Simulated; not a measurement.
# LiF (model cell, started as zinc blende): from the cell to its phonons

How does LiF (model cell, started as zinc blende) vibrate, and is this structure a minimum?

Calculated with an electronic-structure code; DFT PBEsol, scalar-relativistic, plane waves, PAW.

The structure was built from a prototype and need not be the compound's stable phase.

## 1. Set-up

It takes space group F-43m (No. 216, cubic). The conventional cell has a = 4.537 Å, b = 4.537 Å, c = 4.537 Å, α = 90.00°, β = 90.00°, γ = 90.00°. Nearest to Li lie 4 F at 1.96 Å. Nearest to F lie 4 Li at 1.96 Å. Farther neighbours and most contacts between anions are not listed.

## 2. Bringing the structure to rest

Harmonic phonons are second derivatives at a point where the forces vanish, and they are wanted at zero stress, so atoms and cell are relaxed first.

Contents of input.yaml:

```yaml
crystal:
  lattice:
    - [0.0, 2.26852, 2.26852]
    - [2.26852, 0.0, 2.26852]
    - [2.26852, 2.26852, 0.0]
  atoms:
    - { symbol: Li, position: [0.0, 0.0, 0.0] }
    - { symbol: F, position: [0.25, 0.25, 0.25] }
kpoints:
  mp_grid: { grid: [8, 8, 8] }
hamiltonian:
  xc: pbesol
scf:
  occupations: { method: gaussian, width: 0.02 }
output:
  forces: true
  stress: true
  eigenvalues: true
relax:
  adjacent_minimum: "off"
  f_tol: 0.005
  max_steps: 80
  cell: { stress_tol: 0.05 }
```

Launch:

```bash
$ dft run input.yaml --threads 4 --pin off --max-ram 7168MiB --backend cpu --events-out ev --progress --plain --runs-dir out
```

Numbers of over 12 decimals in the logs are rounded to 6 here.

The log of the run:

```text
Engine: dft, aarch64-unknown-linux-gnu
Pseudopotentials: kind: paw
Pseudopotential: Li, paw, valence charge 3, recommended cutoff 420 eV (normal), Li.paw
Pseudopotential: F, paw, valence charge 7, recommended cutoff 420 eV (normal), F.paw
Functional definition: PBEsol
  exchange = pbesol_x
  correlation = pbesol_c
Crystal: 2 atoms, lattice volume = 23.348 Å³
Basis set: ecut = 420 eV, 459 PW (Γ), exchange–correlation on 48×48×48 points (8 copies of the dense FFT grid, shifted against one another)
Bands: 9, of which v1, the nominal top of the filled ones, is band 5 counted from 1 (4 counted from 0)
Symmetry: 24 space group operations
Space group: F-43m (ITA 216), of the structure as read, at distance tolerance 2.9e-5 Å
k-points: 29 of 512 (time reversal used)
Non-local potential: Li, projectors of the file, l = 0: 3, l = 1: 2, l = 2: 1
Non-local potential: F, projectors of the file, l = 0: 2, l = 1: 2, l = 2: 1
PAW form: soft (Blöchl's): semilocal exchange-correlation on the pseudo side does not see the compensation charge
PAW frozen core: F, regenerated for the run's functional, and the local potential with it (the file was generated under x = pbe(κ = 0.804, μ = 0.219515), c = pbe(β = 0.066725))
PAW one-centre angular grid: Li, 110 points (default); XC on 64 Gauss nodes
PAW one-centre angular grid: F, 110 points (default); XC on 64 Gauss nodes
Initial density: superposition of atomic densities (neutral atoms: chi_scale 0, normalization atom), corrected by the library's trained network
Initial wavefunctions: pseudopotential atomic-orbital guess
Functional: x = pbesol(κ = 0.804, μ = 0.123457), c = pbesol(β = 0.046)
SCF iter   1: F=—  HF=-1006.425666 eV  |F-HF|=—  |Δ(HF+E_count)|=         —  Δρ=1.08e-2  dr2=1.69e-2  ethr=1.77e-3  ⟨swp⟩=5.9  Hψ=1665  notcnv=0
preconditioner: auto → none  [insulator: Δε(μ)=6.804 eV  Ē_g=20.008 eV  σ=0.020 eV  W_gap=1.00  n_scr=0 (ndim 8)  ℏωp=21.7 eV  f_vac=0.135  D(μ)=0.00/eV (n_scr^D=0)  ε∞_Penn≈2.2]
SCF iter   2: F=—  HF=-1006.420375 eV  |F-HF|=—  |Δ(HF+E_count)|=   5.29e-3  Δρ=4.59e-3  dr2=2.64e-3  ethr=1.69e-4  ⟨swp⟩=2.3  Hψ=707  notcnv=0
SCF iter   3: F=—  HF=-1006.419511 eV  |F-HF|=—  |Δ(HF+E_count)|=   8.64e-4  Δρ=5.98e-4  dr2=4.97e-5  ethr=2.64e-5  ⟨swp⟩=2.3  Hψ=469  notcnv=0
SCF iter   4: F=—  HF=-1006.419561 eV  |F-HF|=—  |Δ(HF+E_count)|=   4.94e-5  Δρ=1.54e-4  dr2=2.43e-6  ethr=4.97e-7  ⟨swp⟩=2.0  Hψ=489  notcnv=0
SCF iter   5: F=—  HF=-1006.419562 eV  |F-HF|=—  |Δ(HF+E_count)|=   1.22e-6  Δρ=3.60e-5  dr2=2.43e-7  ethr=2.43e-8  ⟨swp⟩=2.3  Hψ=380  notcnv=0
SCF iter   6: F=-1006.419562 eV  HF=-1006.419562 eV  |F-HF|=2.98e-9  |Δ(HF+E_count)|=   5.85e-8  Δρ=6.85e-6  dr2=8.75e-9  ethr=1.00e-9  ⟨swp⟩=5.0  Hψ=1204  notcnv=0
SCF 1 converged in 6 iterations: F = -1006.419562 eV  dr2 = 8.75e-9
  greatest PAW one-centre occupation: 1.000 electrons in one spin orbital (limit 2), on the Li atom at site 0 (counted from 0), in its partial waves of l = 0
relax step   1: F+E_penalty+E_count = -1006.41956189 eV  Δ(F+E_penalty+E_count) = +0.000e0 eV  max|allowed force component| = 3.816e-17 eV/Å  Δτ_max = 0.0000 Å  P = -6.066 GPa  Ω = 23.348 Å³  (6 SCF iters, dr2 threshold 1.00e-7 eV, accepted)
Crystal: 2 atoms, lattice volume = 22.260 Å³
Basis set: ecut = 420 eV, 411 PW (Γ), exchange–correlation on 48×48×48 points (8 copies of the dense FFT grid, shifted against one another)
Initial density: handed on by an earlier stage of this run
Initial wavefunctions: those handed on with the density
iter 1 solved again at ethr=7.02e-6 eV; its pass at ethr=3.10e-3 eV (dr2=7.02e-4 eV) is discarded
SCF iter   1: F=—  HF=-1006.458797 eV  |F-HF|=—  |Δ(HF+E_count)|=         —  Δρ=2.28e-3  dr2=7.02e-4  ethr=7.02e-6  ⟨swp⟩=1.0  Hψ=2232  notcnv=0
preconditioner: auto → none  [insulator: Δε(μ)=7.115 eV  Ē_g=20.526 eV  σ=0.020 eV  W_gap=1.00  n_scr=0 (ndim 8)  ℏωp=22.3 eV  f_vac=0.082  D(μ)=0.00/eV (n_scr^D=0)  ε∞_Penn≈2.2]
SCF iter   2: F=—  HF=-1006.458777 eV  |F-HF|=—  |Δ(HF+E_count)|=   1.96e-5  Δρ=9.34e-4  dr2=1.47e-4  ethr=7.02e-6  ⟨swp⟩=3.0  Hψ=520  notcnv=0
SCF iter   3: F=—  HF=-1006.458901 eV  |F-HF|=—  |Δ(HF+E_count)|=   1.24e-4  Δρ=6.08e-4  dr2=5.26e-5  ethr=1.47e-6  ⟨swp⟩=2.5  Hψ=490  notcnv=0
SCF iter   4: F=—  HF=-1006.458889 eV  |F-HF|=—  |Δ(HF+E_count)|=   1.13e-5  Δρ=7.55e-5  dr2=6.56e-7  ethr=5.26e-7  ⟨swp⟩=2.2  Hψ=360  notcnv=0
SCF iter   5: F=-1006.458891 eV  HF=-1006.458891 eV  |F-HF|=1.27e-8  |Δ(HF+E_count)|=   1.15e-6  Δρ=5.94e-6  dr2=5.46e-9  ethr=2.00e-9  ⟨swp⟩=5.0  Hψ=1241  notcnv=0
SCF 2 converged in 5 iterations: F = -1006.458891 eV  dr2 = 5.46e-9
relax step   2: F+E_penalty+E_count = -1006.45889064 eV  Δ(F+E_penalty+E_count) = -3.933e-2 eV  max|allowed force component| = 1.619e-17 eV/Å  Δτ_max = 0.0000 Å  P = -4.325 GPa  Ω = 22.260 Å³  energy of the carried Pulay correction = +3.858e-3 eV  (5 SCF iters, dr2 threshold 2.00e-7 eV, accepted)
Crystal: 2 atoms, lattice volume = 19.954 Å³
Basis set: ecut = 420 eV, 387 PW (Γ), exchange–correlation on 48×48×48 points (8 copies of the dense FFT grid, shifted against one another)
iter 1 solved again at ethr=3.73e-5 eV; its pass at ethr=3.10e-3 eV (dr2=3.73e-3 eV) is discarded
SCF iter   1: F=—  HF=-1006.495961 eV  |F-HF|=—  |Δ(HF+E_count)|=         —  Δρ=5.62e-3  dr2=3.73e-3  ethr=3.73e-5  ⟨swp⟩=1.0  Hψ=2307  notcnv=0
preconditioner: auto → none  [insulator: Δε(μ)=7.644 eV  Ē_g=21.533 eV  σ=0.020 eV  W_gap=1.00  n_scr=0 (ndim 8)  ℏωp=23.5 eV  f_vac=0.044  D(μ)=0.00/eV (n_scr^D=0)  ε∞_Penn≈2.2]
SCF iter   2: F=—  HF=-1006.495647 eV  |F-HF|=—  |Δ(HF+E_count)|=   3.14e-4  Δρ=2.11e-3  dr2=7.12e-4  ethr=3.73e-5  ⟨swp⟩=3.0  Hψ=520  notcnv=0
SCF iter   3: F=—  HF=-1006.495889 eV  |F-HF|=—  |Δ(HF+E_count)|=   2.42e-4  Δρ=1.62e-3  dr2=3.15e-4  ethr=7.12e-6  ⟨swp⟩=2.8  Hψ=509  notcnv=0
SCF iter   4: F=—  HF=-1006.495852 eV  |F-HF|=—  |Δ(HF+E_count)|=   3.74e-5  Δρ=1.55e-4  dr2=2.65e-6  ethr=3.15e-6  ⟨swp⟩=2.0  Hψ=374  notcnv=0
SCF iter   5: F=—  HF=-1006.495890 eV  |F-HF|=—  |Δ(HF+E_count)|=   3.82e-5  Δρ=1.12e-5  dr2=1.42e-8  ethr=2.00e-9  ⟨swp⟩=3.3  Hψ=1406  notcnv=0
SCF iter   6: F=-1006.495890 eV  HF=-1006.495890 eV  |F-HF|=8.94e-10  |Δ(HF+E_count)|=   2.73e-8  Δρ=1.39e-6  dr2=3.52e-10  ethr=1.42e-10  ⟨swp⟩=1.4  Hψ=791  notcnv=0
SCF 3 converged in 6 iterations: F = -1006.495890 eV  dr2 = 3.52e-10
relax step   3: F+E_penalty+E_count = -1006.49588987 eV  Δ(F+E_penalty+E_count) = -3.700e-2 eV  max|allowed force component| = 2.139e-17 eV/Å  Δτ_max = 0.0000 Å  P = +0.827 GPa  Ω = 19.954 Å³  energy of the carried Pulay correction = +1.267e-2 eV  (6 SCF iters, dr2 threshold 2.00e-7 eV, accepted)
[... from here on, the SCF cycles and remarks between the steps are left out ...]
relax step   4: F+E_penalty+E_count = -1006.49529640 eV  Δ(F+E_penalty+E_count) = +5.935e-4 eV  max|allowed force component| = 2.139e-17 eV/Å  Δτ_max = 0.0000 Å  P = -0.098 GPa  Ω = 20.292 Å³  energy of the carried Pulay correction = +1.133e-2 eV  (4 SCF iters, dr2 threshold 2.00e-7 eV, accepted)
relax step   5: F+E_penalty+E_count = -1006.49545204 eV  Δ(F+E_penalty+E_count) = -1.556e-4 eV  max|allowed force component| = 2.776e-17 eV/Å  Δτ_max = 0.0000 Å  P = -0.002 GPa  Ω = 20.255 Å³  energy of the carried Pulay correction = +1.147e-2 eV  (4 SCF iters, dr2 threshold 2.41e-8 eV, accepted)
relax step   6: F+E_penalty+E_count = -1006.49067987 eV  Δ(F+E_penalty+E_count) = +4.772e-3 eV  max|allowed force component| = 1.735e-17 eV/Å  Δτ_max = 0.0000 Å  P = -0.592 GPa  Ω = 20.255 Å³  stress off target by 5.92e-1 GPa  SCF on the basis re-selected at this cell (its energy is not comparable with the rows above)  (5 SCF iters)
relax step   7: F+E_penalty+E_count = -1006.49191593 eV  Δ(F+E_penalty+E_count) = -1.236e-3 eV  max|allowed force component| = 2.544e-17 eV/Å  Δτ_max = 0.0000 Å  P = +0.055 GPa  Ω = 20.034 Å³  energy of the carried Pulay correction = +8.620e-4 eV  (4 SCF iters, dr2 threshold 2.00e-7 eV, accepted)
relax step   8: F+E_penalty+E_count = -1006.49184555 eV  Δ(F+E_penalty+E_count) = +7.038e-5 eV  max|allowed force component| = 2.776e-17 eV/Å  Δτ_max = 0.0000 Å  P = -0.002 GPa  Ω = 20.053 Å³  energy of the carried Pulay correction = +7.885e-4 eV  (4 SCF iters, dr2 threshold 7.60e-9 eV, accepted)
relax step   9: F+E_penalty+E_count = -1006.49115195 eV  Δ(F+E_penalty+E_count) = +6.936e-4 eV  max|allowed force component| = 3.238e-17 eV/Å  Δτ_max = 0.0000 Å  P = -0.058 GPa  Ω = 20.053 Å³  stress off target by 5.76e-2 GPa  SCF on the basis re-selected at this cell (its energy is not comparable with the rows above)  (5 SCF iters)
relax step  10: F+E_penalty+E_count = -1006.49123165 eV  Δ(F+E_penalty+E_count) = -7.970e-5 eV  max|allowed force component| = 2.776e-17 eV/Å  Δτ_max = 0.0000 Å  P = -0.002 GPa  Ω = 20.034 Å³  energy of the carried Pulay correction = +7.609e-5 eV  (4 SCF iters, dr2 threshold 8.29e-9 eV, accepted)
iter 1 solved again at ethr=4.41e-8 eV; its pass at ethr=3.10e-3 eV (dr2=4.41e-6 eV) is discarded
SCF iter   1: F=—  HF=-1006.491028 eV  |F-HF|=—  |Δ(HF+E_count)|=         —  Δρ=2.47e-5  dr2=2.04e-8  ethr=4.41e-8  ⟨swp⟩=2.1  Hψ=2307  notcnv=0
preconditioner: auto → none  [insulator: Δε(μ)=7.675 eV  Ē_g=21.532 eV  σ=0.020 eV  W_gap=1.00  n_scr=0 (ndim 8)  ℏωp=23.5 eV  f_vac=0.071  D(μ)=0.00/eV (n_scr^D=0)  ε∞_Penn≈2.2]
SCF iter   2: F=—  HF=-1006.491067 eV  |F-HF|=—  |Δ(HF+E_count)|=   3.90e-5  Δρ=1.03e-5  dr2=9.53e-9  ethr=2.04e-10  ⟨swp⟩=2.0  Hψ=406  notcnv=0
SCF iter   3: F=—  HF=-1006.491067 eV  |F-HF|=—  |Δ(HF+E_count)|=  5.41e-10  Δρ=5.69e-6  dr2=8.42e-10  ethr=9.53e-11  ⟨swp⟩=2.3  Hψ=362  notcnv=0
SCF iter   4: F=—  HF=-1006.491067 eV  |F-HF|=—  |Δ(HF+E_count)|=  8.18e-10  Δρ=2.56e-6  dr2=1.83e-10  ethr=8.42e-12  ⟨swp⟩=2.0  Hψ=377  notcnv=0
SCF iter   5: F=-1006.491067 eV  HF=-1006.491067 eV  |F-HF|=8.07e-12  |Δ(HF+E_count)|=  1.82e-10  Δρ=6.68e-7  dr2=1.67e-11  ethr=1.00e-12  ⟨swp⟩=3.0  Hψ=1030  notcnv=0
SCF 11 converged in 5 iterations: F = -1006.491067 eV  dr2 = 1.67e-11
relax step  11: F+E_penalty+E_count = -1006.49106742 eV  Δ(F+E_penalty+E_count) = +1.642e-4 eV  max|allowed force component| = 2.891e-17 eV/Å  Δτ_max = 0.0000 Å  P = -0.006 GPa  Ω = 20.034 Å³  stress off target by 6.44e-3 GPa  SCF on the basis re-selected at this cell (its energy is not comparable with the rows above)  (5 SCF iters)
basis re-selected at this cell: Δ(F+E_penalty+E_count) = +1.642e-4 eV, ΔP = -0.004 GPa vs the last step (what re-selecting the basis moved, of the pressure what is left beyond the Pulay correction that the steps carried, after the strain that the cell walked since its last selection, with what the two solves' SCF thresholds leave and, on support functions, any second-order correction that the steps lacked; it is no m [...]
SCF converged after 5 iterations
Free energy (F): -1006.491067 eV
Harris-Foulkes:  -1006.491067 eV  (|F-HF|=8.07e-12)
Internal energy: -1006.491067 eV  (E = F + TS)
E sigma→0 (E₀):  -1006.491067 eV
Fermi energy:    2.801064 eV
--- Per-component energies (eV) ---
  E_band       = -132.610023
  E_kinetic    = 229.764827
  E_local      = -737.351334  (includes V_loc(G=0)·N_el)
  E_nonlocal   = 40.926410
  E_hartree    = 264.047474
  E_xc         = -90.064121
  E_vxc        = -116.239450  (∫ρ·V_xc dr)
  E_paw        = -213.522660  (= ΣΔE_a)
  E_vpaw       = -77.807475  (= ΣTr[D̂ρ^β])
  E_aug_tail   = 0.001955  (compensation charges beyond the density's cutoff)
  E_ewald      = -500.336061
  E_core_change = 0.042443  (= ΣΔE_core)
  E_smearing   = -0.000000  (= −TS)
  E_closure    = 0.000000  (closes the sum)
  Σ components = -1006.491067   (vs F -1006.491067, Δ=0.00e0)
--- Forces (eV/Å), atoms counted from 1 ---
  atom   1  Li    -0.00000000    -0.00000000    -0.00000000
  atom   2  F     -0.00000000    -0.00000000    -0.00000000
  max |Σ_I F_I| component: 1.18e-16 eV/Å
--- Stress (GPa, compression-positive) ---
       -0.006439      -0.000000      -0.000000
       -0.000000      -0.006439       0.000000
       -0.000000       0.000000      -0.006439
  P = ⅓ Tr σ = -0.0064 GPa (-0.064 kbar)
--- Band table (eV; the first three rows and the last of 29) ---
  k-point 0: bands = ["-40.7358", "-20.2264", "-1.0363", "-1.0363", "-1.0363", "6.6384", "18.2302", "18.2302", "18.2302"]
  k-point 1: bands = ["-40.7301", "-20.2016", "-1.3731", "-1.0757", "-1.0757", "7.0774", "17.8375", "18.3099", "18.3099"]
  k-point 2: bands = ["-40.7164", "-20.1399", "-2.1103", "-1.1684", "-1.1684", "8.2164", "16.4981", "18.2986", "18.2986"]
  k-point 28: bands = ["-40.6845", "-19.9921", "-2.4857", "-2.0034", "-1.8026", "10.8251", "14.2814", "15.5202", "18.8865"]
--- Relaxed structure (8 steps of the walk, 8 accepted, 3 SCFs on fresh bases) ---
  F+E_penalty+E_count = -1006.49106742 eV   max|allowed force component| = 2.891e-17 eV/Å   (the final SCF, on the basis selected at the relaxed cell)
  cell:  # Å, volume = 20.0336 Å³
    - [0, 2.155642, 2.155642]
    - [2.155642, 0, 2.155642]
    - [2.155642, 2.155642, 0]
  atoms:
    - { symbol: Li, position: [0, 0, 0] }
    - { symbol: F, position: [0.25, 0.25, 0.25] }
```

It took 12 s on 4 threads of Arm Neoverse N1, shared host; peak memory 0.28 GiB.

Step by step:

| step | energy less that of the first step (eV) | largest force component (eV/Å) | pressure (GPa) | volume (Å³) |
| --- | --- | --- | --- | --- |
| 1 | 0.0000 | 0.0000 | -6.07 | 23.35 |
| 2 | -0.0393 | 0.0000 | -4.32 | 22.26 |
| 3 | -0.0763 | 0.0000 | 0.83 | 19.95 |
| 4 | -0.0757 | 0.0000 | -0.10 | 20.29 |
| 5 | -0.0759 | 0.0000 | 0.00 | 20.26 |
| 6* | -0.0711 | 0.0000 | -0.59 | 20.26 |
| 7 | -0.0724 | 0.0000 | 0.06 | 20.03 |
| 8 | -0.0723 | 0.0000 | 0.00 | 20.05 |
| 9* | -0.0716 | 0.0000 | -0.06 | 20.05 |
| 10 | -0.0717 | 0.0000 | 0.00 | 20.03 |
| 11* | -0.0715 | 0.0000 | -0.01 | 20.03 |

Relaxation steps marked * repeat the geometry before them on a plane-wave basis chosen anew for their cell, so energy and pressure can jump there.

Forces are held to the 24 operations that the run works with; a distortion that breaks them can't arise in this run.

| conventional cell, symmetrised | before | after | change |
| --- | --- | --- | --- |
| a (Å) | 4.537 | 4.311 | -5.0 % |
| b (Å) | 4.537 | 4.311 | -5.0 % |
| c (Å) | 4.537 | 4.311 | -5.0 % |
| volume (Å³/atom) | 11.67 | 10.02 | -14.2 % |

The relaxed structure:

```
Li F
1.0
     0.00000    2.15564    2.15564
     2.15564    0.00000    2.15564
     2.15564    2.15564    0.00000
Li F
1 1
Direct
  0.00000 0.00000 0.00000
  0.25000 0.25000 0.25000
```

This step gave:

```
pressure           : -0.006439 GPa
gap on the k-mesh  : 7.675 eV
volume per atom    : 10.02 Å³
direct gap on mesh : 7.675 eV
```

In this step the volume went from 11.67 to 10.02 Å³/atom.

## 3. Bringing the structure to rest

The relaxation is repeated from its end on the same settings, as a check that it has come to rest.

input.yaml: that of step 2 with these lines changed.

```diff
@@ -2,5 +2,5 @@
   lattice:
-    - [0.0, 2.26852, 2.26852]
-    - [2.26852, 0.0, 2.26852]
-    - [2.26852, 2.26852, 0.0]
+    - [0.0, 2.1556418767, 2.1556418767]
+    - [2.1556418767, 0.0, 2.1556418767]
+    - [2.1556418767, 2.1556418767, 0.0]
   atoms:
```

The log of the run:

```text
[...]
Crystal: 2 atoms, lattice volume = 20.034 Å³
Basis set: ecut = 420 eV, 387 PW (Γ), exchange–correlation on 48×48×48 points (8 copies of the dense FFT grid, shifted against one another)
Bands: 9, of which v1, the nominal top of the filled ones, is band 5 counted from 1 (4 counted from 0)
Symmetry: 24 space group operations
[...]
k-points: 29 of 512 (time reversal used)
[...]
P = ⅓ Tr σ = -0.0065 GPa (-0.065 kbar)
--- Band table (eV; the first three rows and the last of 29) ---
[...]
--- Relaxed structure (1 steps of the walk, 1 accepted, 1 SCFs on fresh bases) ---
[...]
cell:  # Å, volume = 20.0336 Å³
    - [0.0, 2.1556418767, 2.1556418767]
    - [2.1556418767, 0.0, 2.1556418767]
    - [2.1556418767, 2.1556418767, 0.0]
  atoms:
    - { symbol: Li, position: [0.0, 0.0, 0.0] }
    - { symbol: F, position: [0.250000, 0.250000, 0.250000] }
[key lines of the parts left out:]
SCF converged after 4 iterations
Free energy (F): -1006.491067 eV
Fermi energy:    2.801062 eV
```

Elapsed: 2.3 s, on 4 threads; peak memory 0.27 GiB.

Little changed from the start: no atom moved by 0.005 Å and no cell edge by 0.1 %.

This step gave:

```
pressure : -0.006487 GPa
```

In this step the volume went from 10.02 to 10.02 Å³/atom.

[end of part 1 of 3]

[Logs are printed without paths, hosts, clocks, repeated set-up lines and the standing remarks that a program may print on its own settings, such as how far it seeks lower states.]

[Hosts, paths, dates, database ids (printed as entryN), source tags and the programs' standing remarks are cut or masked in the printed files.]
